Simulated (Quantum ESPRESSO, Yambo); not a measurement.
Two runs on PtSeS (1T monolayer (Janus)).

The cell holds 3 atoms: 1 Pt, 1 S and 1 Se. Its edges and angles: a = 3.660 Å, b = 3.660 Å, c = 15.000 Å, α = 90.0°, β = 90.0°, γ = 120.0°. Vacuum lies along c.

```
Pt S Se
1.0
     3.66000    0.00000    0.00000
    -1.83000    3.16965    0.00000
     0.00000    0.00000   15.00000
Pt S Se
1 1 1
Direct
  0.00000 0.00000 0.50291
  0.33333 0.66667 0.58319
  0.66667 0.33333 0.41391
```

The structure was relaxed with PBE. The runs that relaxed it are not among those shown. Spin-orbit coupling is left out unless a run names it.

The first (Yambo, G0W0 on PBE, norm-conserving files, 6×6×1 mesh, 73 bands, screening to 74.8 eV, Godby-Needs plasmon pole) moved the gap on the mesh from 1.68 eV to 2.87 eV.

What gap does the second give (Yambo, evGW0 on PBE, norm-conserving files, 6×6×1 mesh, 73 bands, screening to 74.8 eV, Godby-Needs plasmon pole, carried to self-consistency)?

3.12 eV, that is +0.25 eV from the first. Updating the levels in G widens the gap a little.

A denser mesh or path gives a starting gap of 1.50 eV: the GW mesh misses a band edge, so its gaps are not the fundamental one.

The runs have no spin polarisation. For a closed low-spin shell that is the natural state; where a d or f shell is open it is a constraint, and the gap is then not the crystal's own.

Measured cost of this study's runs, whether or not they are used above (PBE, PtSeS, 3 atoms, cutoff 104 Ry), all on 4 MPI ranks of Arm Neoverse V1, shared host:

| program | run | k-mesh | bands | wall time |
| --- | --- | --- | --- | --- |
| Quantum ESPRESSO's pw.x | SCF | 9×9×1 | – | 45 s |
| Quantum ESPRESSO's pw.x | states at fixed density | 6×6×1 | 73 | 29 s |

Each time is that of one step. Some steps read the files of earlier runs, which need not all be listed here.

[Paths, hosts, dates, memory and timing lines, banners, echoed tables and standing remarks are left out of the program output.]

[Logs are printed without paths, hosts, clocks, repeated set-up lines and the standing remarks that a program may print on its own settings, such as how far it seeks lower states.]

[Runs of the session that timed out or met a known fault of the program may be left out.]

[Hosts, paths, dates, database ids (printed as entryN), source tags and the programs' standing remarks are cut or masked in the printed files.]

[This study's Quantum ESPRESSO runs used version 7.5.]
